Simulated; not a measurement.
# Quasiparticle gap of ZnGaAsSe (zincblende [110] superlattice) (Pmm2)

Wanted: the gap of ZnGaAsSe (zincblende [110] superlattice) (Pmm2) with a many-body correction, and the time that it takes.

Program: an electronic-structure code. Level of theory: LDA, then G0W0 on it, plane waves, PAW. Results are calculated unless marked as measured.

The structure was built from a prototype and need not be the compound's stable phase.

**1. The structure**

It takes space group Pmm2 (No. 25, orthorhombic). Conventional cell: a = 3.951 Å, b = 4.004 Å, c = 5.549 Å, α = 90.00°, β = 90.00°, γ = 90.00°. Zn has 2 As at 2.37 Å and 2 Se at 2.46 Å nearest. Nearest to Se lie 2 Zn at 2.46 Å and 2 Ga at 2.49 Å. Nearest to Ga lie 2 As at 2.39 Å and 2 Se at 2.49 Å. As has 2 Zn at 2.37 Å and 2 Ga at 2.39 Å nearest. It derives from ZnSe. Farther neighbours and most contacts between anions are not listed.

Coordinates:

```cif
data_structure
_symmetry_space_group_name_H-M 'P 1'
_symmetry_Int_Tables_number 1
_cell_length_a 3.9505
_cell_length_b 5.5491
_cell_length_c 4.0038
_cell_angle_alpha 89.996
_cell_angle_beta 90.000
_cell_angle_gamma 90.000
_cell_volume 87.77
loop_
_atom_site_label
_atom_site_type_symbol
_atom_site_fract_x
_atom_site_fract_y
_atom_site_fract_z
_atom_site_occupancy
Zn1 Zn 0.00000 0.98340 0.24996 1
Se2 Se 0.50000 0.24752 0.25003 1
Ga3 Ga 0.50000 0.51399 0.75003 1
As4 As 0.00000 0.75509 0.74998 1
```

The structure was relaxed with LDA. The runs that relaxed it are not among those shown.

The logs state that the PAW files were generated under PBE.

**2. Bands along the symmetry lines**

Levels along a band path and on the mesh show where this functional puts the band edges.

This step: DFT, LDA, plane waves, PAW; PAW set soft_1.

input.yaml reads:

```yaml
crystal:
  lattice:
    - [3.9505104482, 0.0, 0.0]
    - [0.0, 5.5491390833, 0.0001737521]
    - [0.0, 0.0001228615, 4.0037667313]
  atoms:
    - { symbol: Zn, position: [0.0, -0.0165961102, 0.2499566618] }
    - { symbol: Se, position: [0.5, 0.2475216495, 0.2500336111] }
    - { symbol: Ga, position: [0.5, 0.5139893716, 0.7500325306] }
    - { symbol: As, position: [0.0, 0.7550850892, 0.7499771965] }
kpoints:
  mp_grid: { grid: [6, 4, 6] }
  band_path:
    path:
      - [0.0, 0.0, 0.0]
      - [0.5, 0.0, 0.0]
      - [0.5, -0.5, 0.0]
      - [0.0, -0.5, 0.0]
      - [0.0, 0.0, 0.0]
      - [0.0, -0.5, 0.5]
      - [0.5, -0.5, 0.5]
      - [0.5, 0.0, 0.0]
      - [0.5, 0.0, 0.5]
      - [0.0, 0.0, 0.5]
      - [0.0, 0.0, 0.0]
    npoints: 10
hamiltonian:
  xc: lda
  pseudopotentials: { kind: paw, paw: { folder: soft_1 }, xc_functional: pbe }
scf:
  occupations: { method: fermi_dirac, width: 0.02 }
  n_extra_bands: 5
output:
  eigenvalues: true
  write_density: true
  write_potential: true
  elf: true
  volumetric_format: npy
```

On the command line:

```console
$ dft run input.yaml --threads 4 --pin off --max-ram 17510MiB --backend cpu --events-out ev --progress --plain --runs-dir out
```

Numbers of over 12 decimals in the logs are rounded to 6 here.

What it wrote:

```text
scf.n_extra_bands = 5 over 28 filled bands (N_el = 56.0): the run solves 33 bands
Engine: dft, aarch64-unknown-linux-gnu
Pseudopotentials: kind: paw
Pseudopotential: Zn, paw, valence charge 12, recommended cutoff 420 eV (normal), soft_1/Zn.paw
Pseudopotential: Se, paw, valence charge 16, recommended cutoff 420 eV (normal), soft_1/Se.paw
Pseudopotential: Ga, paw, valence charge 13, recommended cutoff 420 eV (normal), soft_1/Ga.paw
Pseudopotential: As, paw, valence charge 15, recommended cutoff 420 eV (normal), soft_1/As.paw
Functional definition: SPW92
  exchange = slater_x
  correlation = pw_c
Crystal: 4 atoms, lattice volume = 87.770 Å³
Basis set: ecut = 420 eV, 1719 PW (Γ)
Bands: 33, of which v1, the nominal top of the filled ones, is band 28 counted from 1 (27 counted from 0)
Symmetry: 2 space group operations
Space group: Pm (ITA 6), of the structure as read, at distance tolerance 4.4e-5 Å
k-points: 56 of 144 (time reversal used)
Non-local potential: Zn, projectors of the file, l = 0: 2, l = 1: 2, l = 2: 3, l = 3: 1
Non-local potential: Se, projectors of the file, l = 0: 2, l = 1: 2, l = 2: 3, l = 3: 1
Non-local potential: Ga, projectors of the file, l = 0: 2, l = 1: 2, l = 2: 3, l = 3: 1
Non-local potential: As, projectors of the file, l = 0: 2, l = 1: 2, l = 2: 3, l = 3: 1
PAW form: soft (Blöchl's): semilocal exchange-correlation on the pseudo side does not see the compensation charge
PAW frozen core: Zn, regenerated for the run's functional, and the local potential with it (the file was generated under x = pbe(κ = 0.804, μ = 0.219515), c = pbe(β = 0.066725))
PAW frozen core: Se, regenerated for the run's functional, and the local potential with it (the file was generated under x = pbe(κ = 0.804, μ = 0.219515), c = pbe(β = 0.066725))
PAW frozen core: Ga, regenerated for the run's functional, and the local potential with it (the file was generated under x = pbe(κ = 0.804, μ = 0.219515), c = pbe(β = 0.066725))
PAW frozen core: As, regenerated for the run's functional, and the local potential with it (the file was generated under x = pbe(κ = 0.804, μ = 0.219515), c = pbe(β = 0.066725))
PAW one-centre angular grid: Zn, 590 points (default); XC on 64 Gauss nodes
PAW one-centre angular grid: Se, 590 points (default); XC on 64 Gauss nodes
PAW one-centre angular grid: Ga, 590 points (default); XC on 64 Gauss nodes
PAW one-centre angular grid: As, 590 points (default); XC on 64 Gauss nodes
Initial density: superposition of atomic densities (chi_scale 0.1, normalization cell, long waves kept (reshape's long-wave potential 0.06 eV rms))
Initial wavefunctions: pseudopotential atomic-orbital guess
Functional: x = slater, c = lda
SCF iter   1: F=—  HF=-17113.191159 eV  |F-HF|=—  |Δ(HF+E_count)|=         —  Δρ=5.50e-2  dr2=4.07e0  ethr=3.10e-3  ⟨swp⟩=6.1  Hψ=7827  notcnv=0
preconditioner: auto → Resta (q_TF=auto, 2.531 Å⁻¹)  ε∞=4.3  [insulator: Δε(μ)=0.476 eV  Ē_g=13.183 eV  σ=0.020 eV  W_gap=1.00  n_scr=28 (ndim 8)  ℏωp=23.8 eV  f_vac=0.013  D(μ)=0.00/eV (n_scr^D=0)  ε∞_Penn≈4.3]
SCF iter   2: F=—  HF=-17112.154090 eV  |F-HF|=—  |Δ(HF+E_count)|=    1.04e0  Δρ=2.31e-2  dr2=6.67e-1  ethr=3.10e-3  ⟨swp⟩=3.0  Hψ=3364  notcnv=0  defer=54
SCF iter   3: F=—  HF=-17111.928968 eV  |F-HF|=—  |Δ(HF+E_count)|=   2.25e-1  Δρ=1.28e-2  dr2=1.18e-1  ethr=1.19e-3  ⟨swp⟩=3.0  Hψ=4285  notcnv=0  defer=54
SCF iter   4: F=—  HF=-17111.882911 eV  |F-HF|=—  |Δ(HF+E_count)|=   4.61e-2  Δρ=5.38e-3  dr2=1.83e-2  ethr=2.10e-4  ⟨swp⟩=3.0  Hψ=3235  notcnv=0  defer=54
SCF iter   5: F=—  HF=-17111.880975 eV  |F-HF|=—  |Δ(HF+E_count)|=   1.94e-3  Δρ=1.67e-3  dr2=2.72e-3  ethr=3.27e-5  ⟨swp⟩=3.1  Hψ=3847  notcnv=0  defer=54
SCF iter   6: F=—  HF=-17111.880121 eV  |F-HF|=—  |Δ(HF+E_count)|=   8.54e-4  Δρ=5.41e-4  dr2=2.82e-4  ethr=4.86e-6  ⟨swp⟩=2.0  Hψ=3579  notcnv=0  defer=54
SCF iter   7: F=—  HF=-17111.880160 eV  |F-HF|=—  |Δ(HF+E_count)|=   3.91e-5  Δρ=3.61e-4  dr2=8.17e-5  ethr=5.03e-7  ⟨swp⟩=2.0  Hψ=2825  notcnv=0  defer=54
SCF iter   8: F=—  HF=-17111.880143 eV  |F-HF|=—  |Δ(HF+E_count)|=   1.68e-5  Δρ=1.16e-4  dr2=1.02e-5  ethr=1.46e-7  ⟨swp⟩=2.0  Hψ=2800  notcnv=0  defer=54
SCF iter   9: F=—  HF=-17111.880146 eV  |F-HF|=—  |Δ(HF+E_count)|=   2.41e-6  Δρ=2.19e-5  dr2=5.88e-7  ethr=1.82e-8  ⟨swp⟩=2.0  Hψ=3017  notcnv=0  defer=54
SCF iter  10: F=—  HF=-17111.880146 eV  |F-HF|=—  |Δ(HF+E_count)|=   5.15e-8  Δρ=1.19e-5  dr2=7.71e-8  ethr=1.79e-10  ⟨swp⟩=10.4  Hψ=7627  notcnv=0
SCF iter  11: F=-17111.880146 eV  HF=-17111.880146 eV  |F-HF|=1.05e-9  |Δ(HF+E_count)|=   1.50e-8  Δρ=6.47e-6  dr2=2.39e-8  ethr=1.38e-10  ⟨swp⟩=3.1  Hψ=5135  notcnv=0
SCF 1 converged in 11 iterations: F = -17111.880146 eV  dr2 = 2.39e-8
  greatest PAW one-centre occupation: 1.000 electrons in one spin orbital (limit 2), on the Se atom at site 1 (counted from 0), in its partial waves of l = 2
NSCF: frozen V_eff on 101 k-points
SCF converged after 11 iterations
Free energy (F): -17111.880146 eV
Harris-Foulkes:  -17111.880146 eV  (|F-HF|=1.05e-9)
Internal energy: -17111.880141 eV  (E = F + TS)
E sigma→0 (E₀):  -17111.880143 eV
Entropy (-TS):   -0.000004 eV (-0.001 meV/atom)
Fermi energy:    7.773042 eV
--- Per-component energies (eV) ---
  E_band       = -713.053445
  E_kinetic    = 471.882162
  E_local      = -8418.868576  (includes V_loc(G=0)·N_el)
  E_nonlocal   = -10.574857
  E_hartree    = 4330.984032
  E_xc         = -296.936342
  E_vxc        = -274.068305  (∫ρ·V_xc dr)
  E_paw        = -7717.878763  (= ΣΔE_a)
  E_vpaw       = -1143.391046  (= ΣTr[D̂ρ^β])
  E_aug_tail   = -0.000843  (compensation charges beyond the density's cutoff)
  E_ewald      = -5478.065167
  E_core_change = 7.578214  (= ΣΔE_core)
  E_smearing   = -0.000004  (= −TS)
  E_closure    = 0.000000  (closes the sum)
  Σ components = -17111.880146   (vs F -17111.880146, Δ=0.00e0)
--- Band table (eV; the first three rows and the last of 56) ---
  k-point 0: bands = [... 24 lower, 4.7496, 7.2639, 7.3342, 7.6307, 7.9964, 9.3132, 9.9690, 11.7729, ... 1 higher]
  k-point 1: bands = [... 24 lower, 4.9328, 5.8812, 6.7453, 7.2301, 9.2936, 9.7038, 11.0862, 11.8331, ... 1 higher]
  k-point 2: bands = [... 24 lower, 4.1060, 5.4189, 5.4612, 6.8824, 10.0043, 10.7030, 12.4051, 12.6139, ... 1 higher]
  k-point 55: bands = [... 24 lower, 3.6323, 3.7656, 4.3502, 4.7396, 11.5857, 11.6805, 12.8610, 13.1235, ... 1 higher]
```

Wall time 10 s (4 threads of Arm Neoverse V1, shared host); peak memory 0.54 GiB; 39 s of CPU time.

This step gave:

```yaml
filled_bands: 28
gap: 0.2826 eV
valence_top_at: Γ
conduction_bottom_at: D
least_direct_gap: 0.3657 eV
```

Over mesh and path the gap is 0.283 eV, from k = Γ to k = (0.500, -0.500, 0.000). The least direct gap found is 0.366 eV, at k = Γ.

Electronic bands along the path, in eV, zero at the top of the highest nominally filled band:

```tsv
point	band 25	band 26	band 27	band 28	band 29	band 30	band 31	band 32
Γ	-2.88	-0.37	-0.30	0.00	0.37	1.68	2.34	4.14
halfway	-3.04	-2.94	-1.31	-0.13	1.41	3.08	4.30	4.46
Z	-3.81	-2.77	-2.51	-0.39	1.87	4.07	4.92	5.34
halfway	-2.88	-2.50	-1.77	-0.34	1.23	3.38	4.52	4.71
D	-2.48	-1.85	-0.78	-0.28	0.28	2.38	4.20	4.95
halfway	-2.66	-2.11	-1.70	-0.71	1.73	3.29	4.51	4.76
B	-2.83	-2.12	-1.55	-1.04	2.03	2.19	3.52	3.96
halfway	-2.62	-2.00	-0.82	-0.52	1.43	2.13	3.01	3.79
Γ	-2.88	-0.37	-0.30	0.00	0.37	1.68	2.34	4.14
halfway	-3.08	-2.28	-0.86	-0.79	1.62	2.64	4.22	5.19
A	-1.69	-1.34	-1.16	-1.07	1.20	1.67	4.67	5.04
halfway	-3.36	-3.27	-2.04	-1.83	3.15	3.29	4.46	4.54
E	-4.00	-3.87	-3.28	-2.89	3.96	4.05	5.23	5.49
halfway	-3.94	-2.73	-2.56	-1.53	1.88	3.12	3.84	5.58
Z	-3.81	-2.77	-2.51	-0.39	1.87	4.07	4.92	5.34
halfway	-3.57	-3.29	-2.55	-1.78	2.20	2.86	3.51	3.97
C2	-3.40	-3.27	-2.31	-2.17	1.27	1.60	2.19	2.68
halfway	-3.44	-3.11	-2.55	-2.37	2.81	2.90	3.43	3.87
Y2	-3.62	-3.21	-1.77	-1.13	2.70	3.57	4.96	5.62
halfway	-2.71	-2.48	-1.49	-0.54	2.10	2.57	4.32	4.45
Γ	-2.88	-0.37	-0.30	0.00	0.37	1.68	2.34	4.14
```

Electrostatic potential energy in the cb plane at fractional x = 0.000, with atoms of Zn and As within 0.2 Å of it. With pseudopotentials it is smooth inside the atoms' cores, unlike the true potential.

Ten even steps from '_' (-49 eV) to '@' (12 eV), each cell a mean:
```
##--________++%%@@%%%%%%%%@@
%%++..____::**%%%%##****##%%
%%%%++==++**%%%%**##%%%%****
%%@@%%%%%%%%%%##**@@@@@@%%**
%%@@@@@@@@@@@@####@@@@@@%%**
%%@@@@@@@@@@@@##**%%@@@@##**
@@@@@@@@@@@@@@%%****####**##
@@@@@@@@@@@@@@@@%%######%%%%
@@@@@@@@@@@@@@@@@@@@@@@@@@@@
@@@@@@@@@@@@@@@@@@@@@@@@@@@@
@@@@@@@@@@@@@@@@@@@@@@@@@@@@
@@@@@@@@@@@@@@@@@@@@@@@@@@@@
@@@@@@@@@@@@@@@@@@@@@@@@@@@@
@@@@@@@@@@@@@@@@@@@@@@@@@@@@
@@@@@@@@@@@@@@@@@@@@@@@@@@@@
@@@@%%%%%%%%@@@@@@@@@@@@@@@@
@@%%++====**%%@@@@@@@@@@@@@@
%%++..____::**%%@@@@@@@@@@@@
##--________++%%@@@@@@@@@@@@
```
Columns run along c (4.0 Å; values clipped at the 3rd and 97th percentile), rows up along b (5.5 Å). Atoms in or near the plane, at fractional coordinates: Zn at (0.25, 0.98), As at (0.75, 0.76).

Valence density in the cb plane at fractional x = 0.000, with atoms of Zn and As within 0.2 Å of it. It is the smooth field of the valence electrons, not physical close to the nuclei.

Values in e/Å³, 19 rows by 14 columns, each cell a mean:
```
 1  1 10 28 21  5  1  0  0  0  0  0  0  0
 1  1  3  7  6  2  1  0  1  1  1  1  1  1
 1  0  1  1  1  1  0  1  1  2  6  5  1  1
 1  0  0  0  0  0  0  1  2  8 24 20  4  1
 0  0  0  0  0  0  0  1  2 12 36 30  6  1
 0  0  0  0  0  0  0  0  1  5 16 13  3  1
 0  0  0  0  0  0  0  0  1  1  2  2  1  0
 0  0  0  0  0  0  0  0  0  0  1  1  0  0
 0  0  0  0  0  0  0  0  0  0  0  0  0  0
 0  0  0  0  0  0  0  0  0  0  0  0  0  0
 0  0  0  0  0  0  0  0  0  0  0  0  0  0
 0  0  0  0  0  0  0  0  0  0  0  0  0  0
 0  0  0  0  0  0  0  0  0  0  0  0  0  0
 0  0  0  0  0  0  0  0  0  0  0  0  0  0
 0  0  0  0  0  0  0  0  0  0  0  0  0  0
 0  0  0  0  0  0  0  0  0  0  0  0  0  0
 0  0  1  1  1  1  0  0  0  0  0  0  0  0
 0  1  3  8  6  2  1  0  0  0  0  0  0  0
 0  1 10 29 22  6  1  0  0  0  0  0  0  0
```
Columns run along c (4.0 Å), rows up along b (5.5 Å). Atoms in or near the plane, at fractional coordinates: Zn at (0.25, 0.98), As at (0.75, 0.76).

(Continued in part 2 of 2.)

[Paths, hosts, dates, memory and timing lines, banners, echoed tables and standing remarks are left out of the program output.]

[Logs are printed without paths, hosts, clocks, repeated set-up lines and the standing remarks that a program may print on its own settings, such as how far it seeks lower states.]

[Runs of the session that timed out or met a known fault of the program may be left out.]

[Cells called generated may have been cut or substituted from an entry of the Crystallography Open Database or the Materials Project.]

[Hosts, paths, dates, database ids (printed as entryN), source tags and the programs' standing remarks are cut or masked in the printed files.]

[Where an RPA ε∞ is given, it is that of the G0W0 mesh and is not shown converged in it. Names of k-points follow the symmetry that the program found, which can be lower than the space group named. Band edges on a path are those of the sampled points; other points can move an edge, and change direct to indirect where valleys lie close.]

[Hybrid gaps are those of their k-mesh and are not shown converged in it.]
